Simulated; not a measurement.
Computed results, one entry a study.

Converging the field response of a SrZrO3 (001), SrO faces film. The cell holds 12 atoms: 3 Sr, 7 O and 2 Zr. Cell: a = 4.100 Å, b = 4.100 Å, c = 26.200 Å, α = 90.0°, β = 90.0°, γ = 90.0°. It derives from SrZrO3 (perovskite SrZrO3). Vacuum lies along c. The calculation used plane-wave DFT, PBE, built-in PAW (and 3 further levels or steps), with compound SrZrO3, prototype perovskite, face (001), SrO faces, units 2, setting first choice in one of its runs. The equivalent conductor thickness, first choice is 9.387 Å. The equivalent conductor thickness, cutoff 600 eV is 9.387 Å, the equivalent conductor thickness, mesh 1x1 is 11.38 Å and the equivalent conductor thickness, mesh 2x2 is 9.609 Å. The equivalent conductor thickness, vacuum 26 Å is 9.384 Å and the equivalent conductor thickness, LDA, built-in PAW (420 eV) is 9.318 Å. It took 20 runs, 9.1 min in all on 2 threads of Arm Neoverse V2, shared host (the runs of this entry). The first choice gives 9.39 Å. Numerical settings off by more than 1 % against it: mesh 1x1 (+21.2 %) and mesh 2x2 (+2.4 %). The program's warnings: xc potential rough in thin density. The film is symmetric and its atoms are held, so the dipole is the electronic response to the field alone. Times of a few seconds on a shared host rank the settings only roughly.

```xyz
12
Lattice="4.1000 0.0000 0.0000 0.0000 4.1000 0.0000 0.0000 0.0000 26.2000" Properties=species:S:1:pos:R:3
Sr    0.0000    0.0000    9.0000
O     2.0500    2.0500    9.0000
Zr    2.0500    2.0500   11.0500
O     0.0000    2.0500   11.0500
O     2.0500    0.0000   11.0500
Sr    0.0000    0.0000   13.1000
O     2.0500    2.0500   13.1000
Zr    2.0500    2.0500   15.1500
O     0.0000    2.0500   15.1500
O     2.0500    0.0000   15.1500
Sr    0.0000    0.0000   17.2000
O     2.0500    2.0500   17.2000
```

[Logs are printed without paths, hosts, clocks, repeated set-up lines and the standing remarks that a program may print on its own settings, such as how far it seeks lower states.]

[Hosts, paths, dates, database ids (printed as entryN), source tags and the programs' standing remarks are cut or masked in the printed files.]

[Maps of the electrostatic potential energy from the program leave out the sawtooth potential of an applied field or a dipole correction, so their vacuum need not be flat; planar profiles and work functions include it.]
